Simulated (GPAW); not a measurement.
# Core-hole calculation of the Cu K edge in CuPd (Skaergaardite, Pm-3m)

Aim: the near-edge shape at the Cu K edge of CuPd (Skaergaardite, Pm-3m), and what the core hole does to it.

Calculated with GPAW 26.7.0; X-ray absorption from dipole matrix elements to empty bands, plane-wave PAW LDA.

The database entry behind the starting cell differs from later determinations by our own check (about 0.35 % long), so it need not match the best structure at ambient conditions.

### 1. Set-up

The structure is cubic, space group Pm-3m (No. 221). The conventional cell has a = 2.988 Å, b = 2.988 Å, c = 2.988 Å, α = 90.00°, β = 90.00°, γ = 90.00°. Nearest to Pd lie 8 Cu at 2.59 Å. Nearest to Cu lie 8 Pd at 2.59 Å. Farther neighbours are not listed.

Coordinates:

```
Pd Cu
1.0
     2.98800    0.00000    0.00000
     0.00000    2.98800    0.00000
     0.00000    0.00000    2.98800
Pd Cu
1 1
Cartesian
  1.4940 1.4940 1.4940
  0.0000 0.0000 0.0000
```

### 2. Ground state of the crystal

The ground state comes first: it tells whether the system has a gap, which decides how the excited electron is treated.

Input file scf.py:

```python
import numpy as np
from ase import Atoms
from ase.parallel import parprint, paropen
from gpaw import GPAW, PW, FermiDirac, Mixer, MixerDif, setup_paths
from gpaw.test import gen
setup_paths.insert(0, '.')
gen('Cu', name='nch1s', xcname='LDA', corehole=(1, 0, 0), write_xml=True)
from gpaw.mpi import world
world.barrier()

atoms = Atoms('PdCu',
    cell=[[2.988, 0, 0],
     [0, 2.988, 0],
     [0, 0, 2.988]],
    scaled_positions=[[0.5, 0.5, 0.5],
     [0, 0, 0]],
    pbc=True)
atoms.calc = calc = GPAW(legacy_gpaw=True, mode=PW(430, force_complex_dtype=True), xc='LDA', setups={1: 'nch1s'},
    kpts={'size': (8, 8, 8), 'gamma': True}, occupations=FermiDirac(0.05),
    charge=0, mixer=Mixer(0.1, 5, 50), maxiter=150,
    convergence={'density': 0.0001, 'eigenstates': 1e-6}, txt='scf.txt')
energy = atoms.get_potential_energy() + calc.get_reference_energy()
ef = calc.get_fermi_level()
out = dict(energy=energy, fermi=ef, forces=atoms.get_forces().tolist())
parprint(f'all-electron energy {energy:.4f} eV, Fermi level {ef:.4f} eV')
ev = np.array([[calc.get_eigenvalues(k, s) for k in range(len(calc.get_ibz_k_points()))] for s in range(calc.get_number_of_spins())])
out['homo'], out['lumo'], out['counts'] = ev[ev < ef].max(), ev[ev > ef].min(), sorted(set((ev < ef).sum((0, 2)).tolist()))
out['filled'] = (ev[:, 0] < ef).sum(1).tolist()
import json
with paropen('out.json', 'w') as f:
    json.dump(out, f)
```

The run is started by

```
> OMP_NUM_THREADS=1 mpirun -n 2 gpaw python scf.py
```

Numbers of over 12 decimals in the logs are rounded to 6 here.

Log:

```text
Input parameters:
  convergence: {density: 0.0001,
                eigenstates: 1e-06}
  kpts: {gamma: True,
         size: (8, 8, 8)}
  maxiter: 150
  mixer: {backend: pulay,
          beta: 0.1,
          method: separate,
          nmaxold: 5,
          weight: 50}
  mode: {ecut: 430.0,
         force_complex_dtype: True,
         name: pw}
  occupations: {fixmagmom: False,
                name: fermi-dirac,
                width: 0.05}
  setups: {1: nch1s}

Initialize ...

[... PAW data sets ...]

Reference energy: -182049.175150  # eV

Spin-paired calculation

[... convergence settings ...]
Symmetries present (total): 48
  [... symmetry matrices ...]

512 k-points: 8 x 8 x 8 Monkhorst-Pack grid + [1/16,1/16,1/16]
35 k-points in the irreducible part of the Brillouin zone
       k-points in crystal coordinates                weights
   0:     0.00000000    0.00000000    0.00000000          1/512
   1:     0.12500000    0.00000000    0.00000000          6/512
   2:     0.12500000    0.12500000    0.00000000         12/512
   3:     0.12500000    0.12500000    0.12500000          8/512
   4:     0.25000000    0.00000000    0.00000000          6/512
   5:     0.25000000    0.12500000    0.00000000         24/512
   6:     0.25000000    0.12500000    0.12500000         24/512
   7:     0.25000000    0.25000000    0.00000000         12/512
   8:     0.25000000    0.25000000    0.12500000         24/512
   9:     0.25000000    0.25000000    0.25000000          8/512
          ...
  34:     0.50000000    0.50000000    0.50000000          1/512

Wave functions: Plane wave expansion
  Cutoff energy: 430.000 eV
  Number of coefficients (min, max): 515, 554
  Pulay-stress correction: 0.000000 eV/Ang^3 (de/decut=0.000000)
  Using FFTW library
  Wavefunction extrapolation:
    Improved wavefunction reuse through dual PAW basis

Occupation numbers: Fermi-Dirac:
  width: 0.0500  # eV

Eigensolver
   Davidson(niter=2)

Densities:
  Coarse grid: 15*15*15 grid
  Fine grid: 30*30*30 grid
  Total Charge: 0.000000

Density mixing:
  Method: separate
  Backend: pulay
  Linear mixing parameter: 0.1
  old densities: 5
  Width of damping distribution: 1.1
  Damping of long wavelength oscillations: 50

[... Hamiltonian set-up ...]
Number of atoms: 2
Number of atomic orbitals: 21
Number of bands in calculation: 21
Number of valence electrons: 27
Bands to converge: occupied

... initialized

Initializing position-dependent things.

Density initialized from atomic densities
Creating initial wave functions:
  21 bands from LCAO basis set

Positions:
   0 Pd     1.494000    1.494000    1.494000    ( 0.0000,  0.0000,  0.0000)
   1 Cu     0.000000    0.000000    0.000000    ( 0.0000,  0.0000,  0.0000)

Unit cell:
           periodic     x           y           z      points  spacing
  1. axis:    yes    2.988000    0.000000    0.000000    15     0.1992
  2. axis:    yes    0.000000    2.988000    0.000000    15     0.1992
  3. axis:    yes    0.000000    0.000000    2.988000    15     0.1992

  Lengths:   2.988000   2.988000   2.988000
  Angles:   90.000000  90.000000  90.000000

Effective grid spacing dv^(1/3) = 0.1992

iter:   1   -12.255230
iter:   2   -11.032392   -1.63  -1.18
iter:   3   -10.109740   -0.90  -1.31
iter:   4   -10.020286   -2.70  -1.97
iter:   5   -10.000790   -2.50  -1.98
iter:   6    -9.967859   -2.75  -2.13
iter:   7    -9.968312   -4.72  -3.34
iter:   8    -9.968039c  -4.46  -2.99
iter:   9    -9.968007c  -5.31  -3.75
iter:  10    -9.967978c  -6.41c -3.97
iter:  11    -9.967971c  -6.81c -4.32c

Converged after 11 iterations.

Dipole moment: (-0.000000, -0.000000, -0.000000) |e|*Ang

Energy contributions relative to reference atoms: (reference = -182049.175150)

Kinetic:        -15.123474
Potential:       +8.010620
External:        +0.000000
XC:              -2.762290
Entropy (-ST):   -0.014862
Local:           -0.085397
SIC:             +0.000000
--------------------------
Free energy:     -9.975402
Extrapolated:    -9.967971

Showing only first 2 kpts
 Kpt  Band  Eigenvalues  Occupancy
  0    11      7.89424    1.76797
  0    12      7.89424    1.76797
  0    13      7.89424    1.76797
  0    14     16.93610    0.00000

  1    11      7.62682    1.99875
  1    12      7.62682    1.99875
  1    13      7.80982    1.95264
  1    14     15.28900    0.00000

Fermi level: 7.99578

No gap
No difference between direct/indirect transitions

Forces in eV/Ang:
  0 Pd    0.00000    0.00000    0.00000
  1 Cu    0.00000    0.00000    0.00000
Scalar-relativistic atomic LDA calculation for Cu (Copper, Z=29)
Core hole in 1s state (1s occupation: 2.0)
600 radial gridpoints.
|------------------------------------------------|
|------------------------------------------------|
[... the atom generator's iteration count ...]

Energy contributions:
-------------------------
Kinetic:    +1675.285700
XC:           -64.895881
Potential:  -3262.312180
-------------------------
Total:      -1651.922361

state      eigenvalue         ekin         rmax
-----------------------------------------------
1s^2.0 :  -324.467727   418.664247        0.034
2s^2.0 :   -38.956231    78.634526        0.197
2p^6.0 :   -33.679353    76.825479        0.158
3s^2.0 :    -4.193271    17.288793        0.614
3p^6.0 :    -2.647366    15.189343        0.619
3d^10.0:    -0.195673     9.285239        0.600
4s^1.0 :    -0.178486     1.169252        2.257
4p^0.0 :    -0.028757     0.396770        3.504
-----------------------------------------------
(units: Bohr and Hartree)

Generating PAW setup
Kinetic energy of the core from tauc = 1596.294566
Cutoffs:
rc(s)=2.200
rc(p)=2.200
rc(d)=2.000
rc(vbar)=1.800
rc(comp)=2.000
rc(nct)=2.200

Kinetic energy of the core states: 1581.264061
Charge: 0.0
Core electrons: 18.0
Valence electrons: 11.0
Pseudo-core charge: 0.387458
Shape function alpha=2.500
Pseudo-electron charge 4.216968
state    eigenvalue         norm
--------------------------------
4s(1) :    -0.178486     1.057125
*s    :     0.821514
4p(0) :    -0.028757     1.001617
*p    :     0.971243
3d(10):    -0.195673     0.277238
*d    :     0.804327
--------------------------------

Diagonalizing with gridspacing h=0.050

state   all-electron     PAW
-------------------------------
4s:      -0.178486    -0.178572
4p:      -0.028757    -0.028678
3d:      -0.195673    -0.196155
*f:                    0.071609
-------------------------------
all-electron energy -182059.1431 eV, Fermi level 7.9958 eV
```

Elapsed: 6.2 s, on 2 MPI ranks of Arm Neoverse V2, shared host; peak memory 0.16 GiB.

The mesh shows no gap, so the system is treated as a metal and the core electron is put at the Fermi level (neutral cell).

### 3. Spectrum without a core hole, Cu atom 2

Without a hole the spectrum is the empty density of states of the right symmetry on the absorber, weighted by matrix elements. It needs only the small cell and serves as the baseline. The data set with a hole of occupation 0 only carries the core orbital.

The absorber has 8 Pd at 2.59 Å and 6 Cu at 2.99 Å (cube and octahedron, as in bcc, site symmetry m-3m).

Input file xas.py:

```python
import numpy as np
from ase import Atoms
from ase.parallel import parprint, paropen
from gpaw import GPAW, PW, FermiDirac, Mixer, MixerDif, setup_paths
from gpaw.test import gen
setup_paths.insert(0, '.')
gen('Cu', name='nch1s', xcname='LDA', corehole=(1, 0, 0), write_xml=True)
from gpaw.mpi import world
world.barrier()

atoms = Atoms('PdCu',
    cell=[[2.988, 0, 0],
     [0, 2.988, 0],
     [0, 0, 2.988]],
    scaled_positions=[[0.5, 0.5, 0.5],
     [0, 0, 0]],
    pbc=True)
atoms.calc = calc = GPAW(legacy_gpaw=True, mode=PW(430, force_complex_dtype=True), xc='LDA', setups={1: 'nch1s'},
    kpts={'size': (11, 11, 11), 'gamma': True}, occupations=FermiDirac(0.1),
    charge=0, mixer=Mixer(0.1, 5, 50), maxiter=150,
    convergence={'density': 0.0001, 'eigenstates': 1e-6}, txt='scf.txt')
energy = atoms.get_potential_energy() + calc.get_reference_energy()
ef = calc.get_fermi_level()
out = dict(energy=energy, fermi=ef, forces=atoms.get_forces().tolist())
parprint(f'all-electron energy {energy:.4f} eV, Fermi level {ef:.4f} eV')
ev = np.array([[calc.get_eigenvalues(k, s) for k in range(len(calc.get_ibz_k_points()))] for s in range(calc.get_number_of_spins())])
out['homo'], out['lumo'], out['counts'] = ev[ev < ef].max(), ev[ev > ef].min(), sorted(set((ev < ef).sum((0, 2)).tolist()))
out['filled'] = (ev[:, 0] < ef).sum(1).tolist()

from ase.units import Ha
from gpaw.xas import dipole_matrix_elements
nb = int(calc.get_number_of_electrons() / 2) + 24
top = nb
nscf = calc.fixed_density(kpts={'size': (9, 9, 9), 'gamma': True},
    convergence={'eigenstates': 1.0}, txt='nscf.txt')
nscf.diagonalize_full_hamiltonian(nbands=nb)
cell = atoms.cell.array
ops = [cell.T @ U.T @ np.linalg.inv(cell.T) for U in nscf.wfs.kd.symmetry.op_scc]
E = np.arange(-25, 34, 0.1)
fwhm = np.interp(E, [4, 25], [1.55, 3.5])
Y, X, zero, highest = 0, 0, 1e9, 1e9
for spin in range(nscf.get_number_of_spins()):
    wfs = nscf.wfs
    A = dipole_matrix_elements(wfs.setups[1])
    eps = np.zeros((wfs.kd.nibzkpts, nb))
    d = np.zeros((3, A.shape[1], wfs.kd.nibzkpts, nb), complex)
    for kpt in wfs.kpt_u:
        if kpt.s == spin and 1 in kpt.P_ani:
            eps[kpt.k] = kpt.eps_n * Ha
            d[:, :, kpt.k] = (kpt.weight * wfs.nspins / 2) ** 0.5 * np.inner(A, kpt.P_ani[1])
    world.sum(eps)
    world.sum(d)
    T = np.einsum('amkn,bmkn->abkn', d, d.conj()).real
    T = sum(np.einsum('ai,ijkn,bj->abkn', R, T, R) for R in ops) / len(ops)
    empty = eps > ef
    zero, highest = min(zero, eps[empty].min()), min(highest, eps[:, top - 1].min())
    lines = [(eps, T, empty)] if spin == 0 else lines + [(eps, T, empty)]
for eps, T, empty in lines:
    f = np.einsum('aakn->akn', T).reshape(3, -1)
    x = eps.ravel() - zero
    w = np.interp(x, E, fwhm) / 2.35482
    g = np.exp(-0.5 * ((E[:, None] - x) / w) ** 2) / (w * (2 * np.pi) ** 0.5)
    Y = Y + (f * empty.ravel()) @ g.T
    X = X + (f * ~empty.ravel()) @ g.T
out.update(E=E.round(2).tolist(), xas=Y.tolist(), xes=X.tolist(), zero=zero, valid=highest - zero, nk=len(eps), nb=nb)
for i in range(0, len(E), 10):
    parprint(f'{E[i]:7.2f}', *(f'{v:10.3e}' for v in Y[:, i]))
import json
with paropen('out.json', 'w') as f:
    json.dump(out, f)
```

The run is started by

```
> OMP_NUM_THREADS=1 mpirun -n 2 gpaw python xas.py
```

Log:

```text
Input parameters:
  convergence: {density: 0.0001,
                eigenstates: 1e-06}
  kpts: {gamma: True,
         size: (11, 11, 11)}
  maxiter: 150
  mixer: {backend: pulay,
          beta: 0.1,
          method: separate,
          nmaxold: 5,
          weight: 50}
  mode: {ecut: 430.0,
         force_complex_dtype: True,
         name: pw}
  occupations: {fixmagmom: False,
                name: fermi-dirac,
[...]
*d    :     0.804327
--------------------------------

Diagonalizing with gridspacing h=0.050

state   all-electron     PAW
-------------------------------
4s:      -0.178486    -0.178572
4p:      -0.028757    -0.028678
3d:      -0.195673    -0.196155
*f:                    0.071609
-------------------------------
all-electron energy -182059.1407 eV, Fermi level 8.0704 eV
[...]
32.00  1.873e-07  1.873e-07  1.873e-07
  33.00  1.848e-07  1.848e-07  1.848e-07
[key lines of the parts left out:]
Converged after 10 iterations.
Dipole moment: (-0.000000, -0.000000, -0.000000) |e|*Ang
Free energy:     -9.989888
Fermi level: 8.07044
```

Elapsed: 14 s, on 2 MPI ranks; peak memory 0.21 GiB; 27 s of CPU time.

The Cu K spectrum, Cu atom 2, no core hole (energy from the lowest empty level; intensity scaled to a mean of 1 over the first 20 eV):

| E (eV) | intensity |
| --- | --- |
| -2.00 | 0.00 |
| -1.25 | 0.01 |
| -0.50 | 0.07 |
| 0.25 | 0.20 |
| 1.00 | 0.39 |
| 1.75 | 0.52 |
| 2.50 | 0.53 |
| 3.25 | 0.58 |
| 4.00 | 0.52 |
| 4.75 | 0.44 |
| 5.50 | 0.44 |
| 6.25 | 0.43 |
| 7.00 | 0.57 |
| 7.75 | 0.79 |
| 8.50 | 0.99 |
| 9.25 | 1.22 |
| 10.00 | 1.40 |
| 10.75 | 1.49 |
| 11.50 | 1.53 |
| 12.25 | 1.52 |
| 13.00 | 1.47 |
| 13.75 | 1.42 |
| 14.50 | 1.38 |
| 15.25 | 1.32 |
| 16.00 | 1.25 |
| 16.75 | 1.27 |
| 17.50 | 1.34 |
| 18.25 | 1.36 |
| 19.00 | 1.28 |
| 19.75 | 1.15 |
| 20.50 | 1.04 |
| 21.25 | 0.99 |
| 22.00 | 0.94 |
| 22.75 | 0.89 |
| 23.50 | 0.84 |
| 24.25 | 0.83 |
| 25.00 | 0.85 |
| 25.75 | 0.89 |
| 26.50 | 0.91 |
| 27.25 | 0.91 |
| 28.00 | 0.88 |
| 28.75 | 0.87 |
| 29.50 | 0.89 |
| 30.25 | 0.97 |
| 31.00 | 1.07 |
| 31.75 | 1.14 |

Main maxima below 30 eV (height): 3.4 eV (0.58), 11.8 eV (1.53), 18.0 eV (1.37) and 26.6 eV (0.91). A K edge sees empty p states on the absorber.

The same matrix elements for filled bands give the Cu K emission of Cu atom 2 (ground-state approximation; energy from the lowest empty level, largest value 1):

| E (eV) | emission |
| --- | --- |
| -24.00 | 0.00 |
| -23.25 | 0.00 |
| -22.50 | 0.00 |
| -21.75 | 0.00 |
| -21.00 | 0.00 |
| -20.25 | 0.00 |
| -19.50 | 0.00 |
| -18.75 | 0.00 |
| -18.00 | 0.00 |
| -17.25 | 0.00 |
| -16.50 | 0.00 |
| -15.75 | 0.00 |
| -15.00 | 0.00 |
| -14.25 | 0.00 |
| -13.50 | 0.00 |
| -12.75 | 0.00 |
| -12.00 | 0.00 |
| -11.25 | 0.00 |
| -10.50 | 0.00 |
| -9.75 | 0.00 |
| -9.00 | 0.00 |
| -8.25 | 0.01 |
| -7.50 | 0.03 |
| -6.75 | 0.07 |
| -6.00 | 0.18 |
| -5.25 | 0.39 |
| -4.50 | 0.72 |
| -3.75 | 0.98 |
| -3.00 | 0.97 |
| -2.25 | 0.84 |
| -1.50 | 0.64 |
| -0.75 | 0.41 |
| 0.00 | 0.18 |
| 0.75 | 0.04 |
| 1.50 | 0.00 |
| 2.25 | 0.00 |
| 3.00 | 0.00 |

Emission maxima: -3.4 eV (1.00).

### 4. Reference energy of the supercell

The photon energy needs a difference of total energies, so the cell and mesh of the coming hole run are first run without a hole.

scf.py, as its differences from that of step 2:

```diff
@@ -10,11 +10,25 @@
 
-atoms = Atoms('PdCu',
-    cell=[[2.988, 0, 0],
-     [0, 2.988, 0],
-     [0, 0, 2.988]],
-    scaled_positions=[[0.5, 0.5, 0.5],
-     [0, 0, 0]],
+atoms = Atoms('Pd8Cu8',
+    cell=[[5.976, 0, 0],
+     [0, 5.976, 0],
+     [0, 0, 5.976]],
+    scaled_positions=[[0.25, 0.25, 0.25],
+     [0.25, 0.25, 0.75],
+     [0.25, 0.75, 0.25],
+     [0.75, 0.25, 0.25],
+     [0.25, 0.75, 0.75],
+     [0.75, 0.25, 0.75],
+     [0.75, 0.75, 0.25],
+     [0.75, 0.75, 0.75],
+     [0, 0, 0],
+     [0, 0, 0.5],
+     [0, 0.5, 0],
+     [0.5, 0, 0],
+     [0, 0.5, 0.5],
+     [0.5, 0, 0.5],
+     [0.5, 0.5, 0],
+     [0.5, 0.5, 0.5]],
     pbc=True)
-atoms.calc = calc = GPAW(legacy_gpaw=True, mode=PW(430, force_complex_dtype=True), xc='LDA', setups={1: 'nch1s'},
-    kpts={'size': (8, 8, 8), 'gamma': True}, occupations=FermiDirac(0.05),
+atoms.calc = calc = GPAW(legacy_gpaw=True, mode=PW(430, force_complex_dtype=True), xc='LDA', setups={8: 'nch1s'},
+    kpts={'size': (4, 4, 4), 'gamma': True}, occupations=FermiDirac(0.1),
     charge=0, mixer=Mixer(0.1, 5, 50), maxiter=150,
```

The run is started by

```
> OMP_NUM_THREADS=1 mpirun -n 2 gpaw python scf.py
```

Log:

```text
Input parameters:
  convergence: {density: 0.0001,
                eigenstates: 1e-06}
  kpts: {gamma: True,
         size: (4, 4, 4)}
  maxiter: 150
  mixer: {backend: pulay,
          beta: 0.1,
          method: separate,
          nmaxold: 5,
          weight: 50}
  mode: {ecut: 430.0,
         force_complex_dtype: True,
         name: pw}
  occupations: {fixmagmom: False,
                name: fermi-dirac,
[...]
*s    :     0.821514
4p(0) :    -0.028757     1.001617
*p    :     0.971243
3d(10):    -0.195673     0.277238
*d    :     0.804327
--------------------------------

Diagonalizing with gridspacing h=0.050

state   all-electron     PAW
-------------------------------
4s:      -0.178486    -0.178572
4p:      -0.028757    -0.028678
3d:      -0.195673    -0.196155
*f:                    0.071609
-------------------------------
all-electron energy -1456473.1697 eV, Fermi level 8.0639 eV
[key lines of the parts left out:]
Converged after 12 iterations.
Dipole moment: (-0.000000, 0.000000, -0.000000) |e|*Ang
Free energy:    -79.965561
Fermi level: 8.06389
```

Wall time 78 s (2 MPI ranks); peak memory 0.38 GiB.

Reference energy: -1456473.170 eV with the cores included.

[end of part 1 of 3]

[Banner, clock and machine lines of the logs are left out without a mark of their own.]

[Logs are printed without paths, hosts, clocks, repeated set-up lines and the standing remarks that a program may print on its own settings, such as how far it seeks lower states.]

[Hosts, paths, dates, database ids (printed as entryN), source tags and the programs' standing remarks are cut or masked in the printed files.]

[Lists of maxima count a maximum above −3 eV only where it reaches 4 % of the highest in the window and stands out from its surroundings by 2 % of it (1.5 % where it reaches 55 %); shoulders and weaker maxima are passed over, and of the rest the first, up to two pre-edge ones and the few strongest are named.]
